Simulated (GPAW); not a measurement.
# Near-edge structure at the N K edge of ZrBrN (Pmmn), part 2 of 3

What does one-electron theory with a core hole give for the N K edge of ZrBrN (Pmmn)?

GPAW 26.7.0; X-ray absorption from dipole matrix elements to empty bands, plane-wave PAW LDA.

So far. Step 2 (The field without a hole): The mesh shows a gap of 1.50 eV, so the hole is first treated in a charged cell, without the excited electron. Step 3 (Spectrum without a core hole, N atom 5): Main maxima below 24 eV (height): 1.9 eV (1.70), 5.7 eV (1.87), 8.2 eV (1.31), 14.2 eV (1.00) and 18.9 eV (0.80). A K edge sees empty p states; the first features are N p mixed into the empty d states of the Zr neighbours, and the broad ones above probably into the cations' higher empty bands.

## 5. Spectrum with FCH, N atom 5

The holes are 8.2 Å apart. In GPAW the data set carries the hole's charge, so charge=0 means a charged cell and charge=-1 a neutral one. The excited electron is left out and a uniform background balances the charge. After the field has converged, empty bands are computed with the density fixed and the dipole matrix elements are summed.

Input file xas.py:

```python
import numpy as np
from ase import Atoms
from ase.parallel import parprint, paropen
from gpaw import GPAW, PW, FermiDirac, Mixer, MixerDif, setup_paths
from gpaw.test import gen
setup_paths.insert(0, '.')
gen('N', name='fch1s', xcname='LDA', corehole=(1, 0, 1), write_xml=True)
from gpaw.mpi import world
world.barrier()

atoms = Atoms('Zr8Br8N8',
    cell=[[0, -8.232, 0],
     [7.162, -4.116, 0],
     [0, 4.116, 8.701]],
    scaled_positions=[[0.3275, 0.25, 0.905],
     [0.8275, 0.25, 0.905],
     [0.5775, 0.75, 0.905],
     [0.0775, 0.75, 0.905],
     [0.7975, 0, 0.095],
     [0.2975, 0, 0.095],
     [0.0475, 0.5, 0.095],
     [0.5475, 0.5, 0.095],
     [0.325, 0, 0.65],
     [0.825, 0, 0.65],
     [0.575, 0.5, 0.65],
     [0.075, 0.5, 0.65],
     [0.8, 0.25, 0.35],
     [0.3, 0.25, 0.35],
     [0.05, 0.75, 0.35],
     [0.55, 0.75, 0.35],
     [0.0175, 0, 0.035],
     [0.5175, 0, 0.035],
     [0.2675, 0.5, 0.035],
     [0.7675, 0.5, 0.035],
     [0.1075, 0.25, 0.965],
     [0.6075, 0.25, 0.965],
     [0.3575, 0.75, 0.965],
     [0.8575, 0.75, 0.965]],
    pbc=True)
atoms.calc = calc = GPAW(legacy_gpaw=True, mode=PW(500), xc='LDA', setups={16: 'fch1s'},
    kpts={'size': (2, 2, 2), 'gamma': True}, occupations=FermiDirac(0.02),
    charge=0, mixer=Mixer(0.1, 5, 50), maxiter=150,
    convergence={'density': 0.0001}, txt='scf.txt')
energy = atoms.get_potential_energy() + calc.get_reference_energy()
ef = calc.get_fermi_level()
out = dict(energy=energy, fermi=ef, forces=atoms.get_forces().tolist())
parprint(f'all-electron energy {energy:.4f} eV, Fermi level {ef:.4f} eV')
ev = np.array([[calc.get_eigenvalues(k, s) for k in range(len(calc.get_ibz_k_points()))] for s in range(calc.get_number_of_spins())])
out['homo'], out['lumo'], out['counts'] = ev[ev < ef].max(), ev[ev > ef].min(), sorted(set((ev < ef).sum((0, 2)).tolist()))
out['filled'] = (ev[:, 0] < ef).sum(1).tolist()

from ase.units import Ha
from gpaw.xas import dipole_matrix_elements
nb = int(calc.get_number_of_electrons() / 2) + 347
top, nb = nb, nb + 8 + nb // 12
nscf = calc.fixed_density(kpts={'size': (3, 3, 3), 'gamma': True}, nbands=nb,
    convergence={'bands': top, 'eigenstates': 1e-5}, maxiter=60, txt='nscf.txt')
cell = atoms.cell.array
ops = [cell.T @ U.T @ np.linalg.inv(cell.T) for U in nscf.wfs.kd.symmetry.op_scc]
filled = [96]  # bands filled in the ground state, by spin
E = np.arange(-6, 34, 0.1)
fwhm = np.interp(E, [4, 25], [0.9, 3.5])
Y, X, zero, highest = 0, 0, 1e9, 1e9
for spin in range(nscf.get_number_of_spins()):
    wfs = nscf.wfs
    A = dipole_matrix_elements(wfs.setups[16])
    eps = np.zeros((wfs.kd.nibzkpts, nb))
    d = np.zeros((3, A.shape[1], wfs.kd.nibzkpts, nb), complex)
    for kpt in wfs.kpt_u:
        if kpt.s == spin and 16 in kpt.P_ani:
            eps[kpt.k] = kpt.eps_n * Ha
            d[:, :, kpt.k] = (kpt.weight * wfs.nspins / 2) ** 0.5 * np.inner(A, kpt.P_ani[16])
    world.sum(eps)
    world.sum(d)
    T = np.einsum('amkn,bmkn->abkn', d, d.conj()).real
    T = sum(np.einsum('ai,ijkn,bj->abkn', R, T, R) for R in ops) / len(ops)
    empty = np.ones_like(eps, bool) & (np.arange(nb) >= filled[spin])
    zero, highest = min(zero, eps[empty].min()), min(highest, eps[:, top - 1].min())
    lines = [(eps, T, empty)] if spin == 0 else lines + [(eps, T, empty)]
for eps, T, empty in lines:
    f = np.einsum('aakn->akn', T).reshape(3, -1)
    x = eps.ravel() - zero
    w = np.interp(x, E, fwhm) / 2.35482
    g = np.exp(-0.5 * ((E[:, None] - x) / w) ** 2) / (w * (2 * np.pi) ** 0.5)
    Y = Y + (f * empty.ravel()) @ g.T
    X = X + (f * ~empty.ravel()) @ g.T
out.update(E=E.round(2).tolist(), xas=Y.tolist(), xes=X.tolist(), zero=zero, valid=highest - zero, nk=len(eps), nb=nb)
for i in range(0, len(E), 10):
    parprint(f'{E[i]:7.2f}', *(f'{v:10.3e}' for v in Y[:, i]))
import json
with paropen('out.json', 'w') as f:
    json.dump(out, f)
```

Launch:

```console
OMP_NUM_THREADS=1 mpirun -n 4 gpaw python xas.py
```

Numbers of over 12 decimals in the logs are rounded to 6 here.

Log:

```text
Input parameters:
  convergence: {density: 0.0001}
  kpts: {gamma: True,
         size: (2, 2, 2)}
  maxiter: 150
  mixer: {backend: pulay,
          beta: 0.1,
          method: separate,
          nmaxold: 5,
          weight: 50}
  mode: {ecut: 500.0,
         name: pw}
  occupations: {fixmagmom: False,
                name: fermi-dirac,
                width: 0.02}
  setups: {16: fch1s}

Initialize ...

[... PAW data sets ...]

Reference energy: -1360143.111972  # eV

Spin-paired calculation

[... convergence settings ...]
Symmetries present (total): 4
  [... symmetry matrices ...]

8 k-points: 2 x 2 x 2 Monkhorst-Pack grid + [1/4,1/4,1/4]
5 k-points in the irreducible part of the Brillouin zone
       k-points in crystal coordinates                weights
   0:     0.00000000    0.00000000    0.00000000          1/8
   1:     0.00000000    0.00000000    0.50000000          1/8
   2:     0.00000000    0.50000000    0.00000000          1/8
   3:     0.00000000    0.50000000    0.50000000          1/8
   4:     0.50000000    0.50000000    0.50000000          4/8

Wave functions: Plane wave expansion
  Cutoff energy: 500.000 eV
  Number of coefficients (min, max): 12908, 13068
  Pulay-stress correction: 0.000000 eV/Ang^3 (de/decut=0.000000)
  Using FFTW library
  Wavefunction extrapolation:
    Improved wavefunction reuse through dual PAW basis

Occupation numbers: Fermi-Dirac:
  width: 0.0200  # eV

Eigensolver
   Davidson(niter=2)

Densities:
  Coarse grid: 50*50*50 grid
  Fine grid: 100*100*100 grid
  Total Charge: 1.000000

Density mixing:
  Method: separate
  Backend: pulay
  Linear mixing parameter: 0.1
  old densities: 5
  Width of damping distribution: 1.1
  Damping of long wavelength oscillations: 50

[... Hamiltonian set-up ...]
Number of atoms: 24
Number of atomic orbitals: 168
Number of bands in calculation: 120
Number of valence electrons: 192
Bands to converge: occupied

... initialized

Initializing position-dependent things.

Density initialized from atomic densities
Creating initial wave functions:
  120 bands from LCAO basis set

                  N

               N Zr     N Zr

            BrZr     BrZr
                      N

          Br       Br

               Br       Br

            N
           ZrBr     ZrBr

        ZrN      ZrN

                N

Atomic positions and initial magnetic moments

Positions:
   0 Zr     1.790500   -0.000000    7.874405    ( 0.0000,  0.0000,  0.0000)
   1 Zr     1.790500   -4.116000    7.874405    ( 0.0000,  0.0000,  0.0000)
   2 Zr     5.371500   -4.116000    7.874405    ( 0.0000,  0.0000,  0.0000)
   3 Zr     5.371500    0.000000    7.874405    ( 0.0000,  0.0000,  0.0000)
   4 Zr     0.000000   -6.174000    0.826595    ( 0.0000,  0.0000,  0.0000)
   5 Zr     0.000000   -2.058000    0.826595    ( 0.0000,  0.0000,  0.0000)
   6 Zr     3.581000   -2.058000    0.826595    ( 0.0000,  0.0000,  0.0000)
[...]
21 N      1.790500   -2.058000    8.396465    ( 0.0000,  0.0000,  0.0000)
  22 N      5.371500   -2.058000    8.396465    ( 0.0000,  0.0000,  0.0000)
  23 N      5.371500   -6.174000    8.396465    ( 0.0000,  0.0000,  0.0000)

Unit cell:
           periodic     x           y           z      points  spacing
  1. axis:    yes    0.000000   -8.232000    0.000000    50     0.1321
  2. axis:    yes    7.162000   -4.116000    0.000000    50     0.1432
  3. axis:    yes    0.000000    4.116000    8.701000    50     0.1740

  Lengths:   8.232000   8.260490   9.625428
  Angles:  102.302397 115.316447  60.114026

Effective grid spacing dv^(1/3) = 0.1601

iter:   1  -257.351403
iter:   2  -228.760922   -0.09  -0.86
iter:   3  -217.829873   -0.31  -1.01
iter:   4  -213.403014   -0.34  -1.17
iter:   5  -213.122514   -1.36  -1.41
iter:   6  -213.309750   -1.41  -1.54
iter:   7  -212.925027   -1.49  -1.86
iter:   8  -212.804585   -2.24  -2.25
iter:   9  -212.800387   -3.43  -2.42
iter:  10  -212.797181c  -3.10  -2.55
iter:  11  -212.792181c  -3.97  -2.78
iter:  12  -212.791580c  -4.09  -3.00
iter:  13  -212.791390c  -5.18  -3.31
iter:  14  -212.791271c  -4.92  -3.38
iter:  15  -212.791220c  -5.63  -3.51
iter:  16  -212.791190c  -5.46  -3.62
iter:  17  -212.791162c  -5.97  -3.90
iter:  18  -212.791161c  -6.49  -4.31c
iter:  19  -212.791161c  -7.46c -4.43c

Converged after 19 iterations.

Dipole moment: (-0.000000, 51.721352, -0.727487) |e|*Ang

Energy contributions relative to reference atoms: (reference = -1360143.111972)

Kinetic:        +76.780406
Potential:     -122.635976
External:        +0.000000
XC:            -168.004578
Entropy (-ST):   -0.000000
Local:           +1.068987
SIC:             +0.000000
--------------------------
Free energy:   -212.791161
Extrapolated:  -212.791161

Showing only first 2 kpts
 Kpt  Band  Eigenvalues  Occupancy
  0    94      3.32851    2.00000
  0    95      3.58316    2.00000
  0    96      4.83489    0.00000
  0    97      6.19404    0.00000

  1    94      3.28688    2.00000
  1    95      3.39156    2.00000
  1    96      4.83481    0.00000
[...]
Fermi level: 4.16414

Gap: 1.252 eV
Transition (v -> c):
  (s=0, k=0, n=95, [0.00, 0.00, 0.00]) -> (s=0, k=1, n=96, [0.00, 0.00, 0.50])
Direct/indirect transitions are different
Direct gap: 1.252 eV
Transition at: (s=0, k=0, n=95, [0.00, 0.00, 0.00])

Forces in eV/Ang:
  0 Zr    0.08985    0.00000   -1.87293
  1 Zr    1.59344    0.00000   -2.31281
  2 Zr   -0.08985    0.00000   -1.87293
  3 Zr   -1.59344    0.00000   -2.31281
  4 Zr    0.00000    1.64593    1.91245
  5 Zr    0.00000   -1.64593    1.91245
  6 Zr    0.00000    0.00000    1.86513
[...]
21 N    -0.51503   -0.49683    0.39300
 22 N     0.51503    0.49683    0.39300
 23 N     0.51503   -0.49683    0.39300
Scalar-relativistic atomic LDA calculation for N (Nitrogen, Z=7)
Core hole in 1s state (1s occupation: 1.0)
300 radial gridpoints.
|------------------------------------------------|
|------------------------------------------------|
[... the atom generator's iteration count ...]

Energy contributions:
-------------------------
Kinetic:      +38.530757
XC:            -4.452581
Potential:    -72.816894
-------------------------
Total:        -38.738717

state      eigenvalue         ekin         rmax
-----------------------------------------------
1s^1.0 :   -16.643762    23.347388        0.145
2s^2.0 :    -1.332146     3.154276        0.915
2p^3.0 :    -0.925852     2.958273        0.782
-----------------------------------------------
(units: Bohr and Hartree)

Generating PAW setup
Kinetic energy of the core from tauc = 23.362075
Cutoffs:
rc(s)=1.140
rc(p)=1.000
rc(d)=1.090
rc(vbar)=1.120
rc(comp)=1.090
rc(nct)=1.140

Kinetic energy of the core states: 23.347388
Charge: 1.0
Core electrons: 1.0
Valence electrons: 5.0
Pseudo-core charge: 0.003881
Shape function alpha=8.417
Pseudo-electron charge 4.904142
state    eigenvalue         norm
--------------------------------
2s(2) :    -1.332146     1.098259
*s    :    -0.332146
2p(3) :    -0.925852     0.901248
*p    :     0.074148
*d    :     0.000000
--------------------------------

Diagonalizing with gridspacing h=0.050

state   all-electron     PAW
-------------------------------
2s:      -1.332146    -1.333594
2p:      -0.925852    -0.929974
*d:                   -0.063788
*f:                   -0.013854
-------------------------------
<dir> UserWarning: Initial realspace grid (45,45,50) inconsistent with symmetries.
  warnings.warn(
<dir> UserWarning: Using symmetrized grid: (50,50,50).

  warnings.warn('Using symmetrized grid: ({},{},{}).\n'.format(*N_c))
<dir> UserWarning: Initial realspace grid (45,45,50) inconsistent with symmetries.
  warnings.warn(
<dir> UserWarning: Initial realspace grid (45,45,50) inconsistent with symmetries.
  warnings.warn(
<dir> UserWarning: Initial realspace grid (45,45,50) inconsistent with symmetries.
  warnings.warn(
<dir> UserWarning: Using symmetrized grid: (50,50,50).

  warnings.warn('Using symmetrized grid: ({},{},{}).\n'.format(*N_c))
<dir> UserWarning: Using symmetrized grid: (50,50,50).

  warnings.warn('Using symmetrized grid: ({},{},{}).\n'.format(*N_c))
<dir> UserWarning: Using symmetrized grid: (50,50,50).

  warnings.warn('Using symmetrized grid: ({},{},{}).\n'.format(*N_c))
all-electron energy -1360355.9031 eV, Fermi level 4.1641 eV
[...]
31.00  7.988e-05  9.814e-05  7.141e-05
  32.00  8.624e-05  9.759e-05  7.262e-05
  33.00  9.288e-05  9.740e-05  7.575e-05
```

The job ended after 27 min (4 MPI ranks of Arm Neoverse N1, shared host; peak memory 1.1 GiB; 1.8 h of CPU time).

The N K spectrum, N atom 5, full core hole (charged cell) (energy from the lowest empty level; intensity scaled to a mean of 1 over the first 20 eV; polarised curves are means over the symmetry-equivalent atoms):

| E (eV) | isotropic | ε ∥ x | ε ∥ y | ε ∥ z |
| --- | --- | --- | --- | --- |
| -2.0 | 0.00 | 0.00 | 0.00 | 0.00 |
| -1.4 | 0.00 | 0.00 | 0.00 | 0.00 |
| -0.8 | 0.00 | 0.00 | 0.00 | 0.00 |
| -0.2 | 0.02 | 0.01 | 0.05 | 0.00 |
| 0.4 | 0.33 | 0.24 | 0.65 | 0.09 |
| 1.0 | 1.49 | 1.18 | 1.67 | 1.63 |
| 1.6 | 2.34 | 1.40 | 2.01 | 3.61 |
| 2.2 | 1.37 | 0.80 | 1.48 | 1.83 |
| 2.8 | 1.03 | 1.13 | 1.14 | 0.83 |
| 3.4 | 1.15 | 1.79 | 0.63 | 1.01 |
| 4.0 | 1.14 | 2.56 | 0.16 | 0.71 |
| 4.6 | 1.39 | 3.13 | 0.10 | 0.94 |
| 5.2 | 1.53 | 2.31 | 0.51 | 1.79 |
| 5.8 | 1.59 | 1.16 | 1.23 | 2.37 |
| 6.4 | 1.39 | 0.60 | 1.64 | 1.94 |
| 7.0 | 1.12 | 0.46 | 1.83 | 1.08 |
| 7.6 | 1.11 | 0.50 | 2.13 | 0.69 |
| 8.2 | 1.08 | 0.58 | 2.07 | 0.60 |
| 8.8 | 0.89 | 0.53 | 1.61 | 0.55 |
| 9.4 | 0.77 | 0.49 | 1.26 | 0.57 |
| 10.0 | 0.76 | 0.57 | 1.08 | 0.64 |
| 10.6 | 0.74 | 0.71 | 0.89 | 0.61 |
| 11.2 | 0.71 | 0.87 | 0.78 | 0.49 |
| 11.8 | 0.76 | 1.07 | 0.79 | 0.41 |
| 12.4 | 0.84 | 1.27 | 0.84 | 0.43 |
| 13.0 | 0.91 | 1.36 | 0.85 | 0.51 |
| 13.6 | 0.92 | 1.28 | 0.86 | 0.62 |
| 14.2 | 0.90 | 1.11 | 0.89 | 0.71 |
| 14.8 | 0.87 | 0.93 | 0.91 | 0.78 |
| 15.4 | 0.81 | 0.77 | 0.86 | 0.80 |
| 16.0 | 0.75 | 0.65 | 0.78 | 0.81 |
| 16.6 | 0.72 | 0.63 | 0.71 | 0.84 |
| 17.2 | 0.74 | 0.67 | 0.68 | 0.87 |
| 17.8 | 0.76 | 0.72 | 0.66 | 0.90 |
| 18.4 | 0.76 | 0.74 | 0.64 | 0.90 |
| 19.0 | 0.74 | 0.72 | 0.61 | 0.88 |
| 19.6 | 0.70 | 0.67 | 0.58 | 0.84 |
| 20.2 | 0.66 | 0.63 | 0.56 | 0.79 |
| 20.8 | 0.62 | 0.59 | 0.53 | 0.75 |
| 21.4 | 0.59 | 0.57 | 0.49 | 0.72 |
| 22.0 | 0.57 | 0.55 | 0.47 | 0.70 |
| 22.6 | 0.56 | 0.53 | 0.44 | 0.69 |
| 23.2 | 0.55 | 0.52 | 0.43 | 0.69 |
| 23.8 | 0.55 | 0.53 | 0.42 | 0.69 |
| 24.4 | 0.55 | 0.54 | 0.42 | 0.70 |
| 25.0 | 0.58 | 0.56 | 0.44 | 0.73 |
| 25.6 | 0.61 | 0.59 | 0.47 | 0.76 |
| 26.2 | 0.65 | 0.62 | 0.52 | 0.80 |
| 26.8 | 0.68 | 0.63 | 0.58 | 0.82 |
| 27.4 | 0.70 | 0.64 | 0.64 | 0.82 |
| 28.0 | 0.70 | 0.63 | 0.70 | 0.78 |
| 28.6 | 0.70 | 0.62 | 0.74 | 0.73 |
| 29.2 | 0.69 | 0.62 | 0.77 | 0.67 |
| 29.8 | 0.68 | 0.62 | 0.79 | 0.62 |
| 30.4 | 0.67 | 0.63 | 0.80 | 0.59 |
| 31.0 | 0.68 | 0.65 | 0.80 | 0.58 |
| 31.6 | 0.69 | 0.68 | 0.80 | 0.58 |

Main maxima below 24 eV (height): 1.5 eV (2.38), 3.3 eV (1.15), 5.6 eV (1.60) and 13.5 eV (0.92). 

The hole costs E(hole) − E(ground) = 395.91 eV, and the lowest empty level of the hole cell on the spectrum's mesh lies at 4.83 eV, which puts the zero at 400.74 eV. One term is added: -7.76 eV, since the hole is spin-paired here and a spin-polarised one costs that much less in the free atom (computed apart). The photon energy is then 392.98 eV. The functional and the charged cell's background leave an error in such absolute values: in the free atom LDA prices this hole 3.5 eV below PBE (computed apart), and PBE is itself good to a few eV.

## 6. Excitation energy, N atom 5

With the excited electron kept in the cell the system stays neutral, and the energy difference is an excitation energy by itself. In a small cell that electron takes up a good share of the lowest empty band, or all of one, which shifts the value from the true onset.

Changed against the first core-hole run: core hole to XCH, with the smearing that suits a partly filled band.

Input file scf.py:

```python
import numpy as np
from ase import Atoms
from ase.parallel import parprint, paropen
from gpaw import GPAW, PW, FermiDirac, Mixer, MixerDif, setup_paths
from gpaw.test import gen
setup_paths.insert(0, '.')
gen('N', name='fch1s', xcname='LDA', corehole=(1, 0, 1), write_xml=True)
from gpaw.mpi import world
world.barrier()

atoms = Atoms('Zr8Br8N8',
    cell=[[0, -8.232, 0],
     [7.162, -4.116, 0],
     [0, 4.116, 8.701]],
    scaled_positions=[[0.3275, 0.25, 0.905],
     [0.8275, 0.25, 0.905],
     [0.5775, 0.75, 0.905],
     [0.0775, 0.75, 0.905],
     [0.7975, 0, 0.095],
     [0.2975, 0, 0.095],
     [0.0475, 0.5, 0.095],
     [0.5475, 0.5, 0.095],
     [0.325, 0, 0.65],
     [0.825, 0, 0.65],
     [0.575, 0.5, 0.65],
     [0.075, 0.5, 0.65],
     [0.8, 0.25, 0.35],
     [0.3, 0.25, 0.35],
     [0.05, 0.75, 0.35],
     [0.55, 0.75, 0.35],
     [0.0175, 0, 0.035],
     [0.5175, 0, 0.035],
     [0.2675, 0.5, 0.035],
     [0.7675, 0.5, 0.035],
     [0.1075, 0.25, 0.965],
     [0.6075, 0.25, 0.965],
     [0.3575, 0.75, 0.965],
     [0.8575, 0.75, 0.965]],
    pbc=True)
atoms.calc = calc = GPAW(legacy_gpaw=True, mode=PW(500), xc='LDA', setups={16: 'fch1s'},
    kpts={'size': (2, 2, 2), 'gamma': True}, occupations=FermiDirac(0.04),
    charge=-1, mixer=Mixer(0.1, 5, 50), maxiter=150,
    convergence={'density': 0.0001}, txt='scf.txt')
energy = atoms.get_potential_energy() + calc.get_reference_energy()
ef = calc.get_fermi_level()
out = dict(energy=energy, fermi=ef, forces=atoms.get_forces().tolist())
parprint(f'all-electron energy {energy:.4f} eV, Fermi level {ef:.4f} eV')
ev = np.array([[calc.get_eigenvalues(k, s) for k in range(len(calc.get_ibz_k_points()))] for s in range(calc.get_number_of_spins())])
out['homo'], out['lumo'], out['counts'] = ev[ev < ef].max(), ev[ev > ef].min(), sorted(set((ev < ef).sum((0, 2)).tolist()))
out['filled'] = (ev[:, 0] < ef).sum(1).tolist()
import json
with paropen('out.json', 'w') as f:
    json.dump(out, f)
```

Launch:

```console
OMP_NUM_THREADS=1 mpirun -n 4 gpaw python scf.py
```

Log:

```text
Input parameters:
  charge: -1
  convergence: {density: 0.0001}
  kpts: {gamma: True,
         size: (2, 2, 2)}
  maxiter: 150
  mixer: {backend: pulay,
          beta: 0.1,
          method: separate,
          nmaxold: 5,
          weight: 50}
  mode: {ecut: 500.0,
         name: pw}
  occupations: {fixmagmom: False,
                name: fermi-dirac,
                width: 0.04}
  setups: {16: fch1s}

Initialize ...
[...]
warnings.warn(
<dir> UserWarning: Using symmetrized grid: (50,50,50).

  warnings.warn('Using symmetrized grid: ({},{},{}).\n'.format(*N_c))
<dir> UserWarning: Using symmetrized grid: (50,50,50).

  warnings.warn('Using symmetrized grid: ({},{},{}).\n'.format(*N_c))
<dir> UserWarning: Using symmetrized grid: (50,50,50).

  warnings.warn('Using symmetrized grid: ({},{},{}).\n'.format(*N_c))
all-electron energy -1360350.4427 eV, Fermi level 6.0730 eV
[key lines of the parts left out:]
Converged after 21 iterations.
Dipole moment: (-0.000000, 51.735967, -0.739247) |e|*Ang
Free energy:   -207.352433
Fermi level: 6.07298
```

Run time: 4.6 min. Hardware: 4 MPI ranks; peak memory 0.43 GiB.

The total-energy difference is 401.37 eV. With the free-atom term of -7.76 eV for this edge, the photon energy is 393.61 eV.

(Part 2 of 3 ends here.)

[Banner, clock and machine lines of the logs are left out without a mark of their own.]

[Logs are printed without paths, hosts, clocks, repeated set-up lines and the standing remarks that a program may print on its own settings, such as how far it seeks lower states.]

[Hosts, paths, dates, database ids (printed as entryN), source tags and the programs' standing remarks are cut or masked in the printed files.]

[Lists of maxima count a maximum above −3 eV only where it reaches 4 % of the highest in the window and stands out from its surroundings by 2 % of it (1.5 % where it reaches 55 %); shoulders and weaker maxima are passed over, and of the rest the first, up to two pre-edge ones and the few strongest are named.]
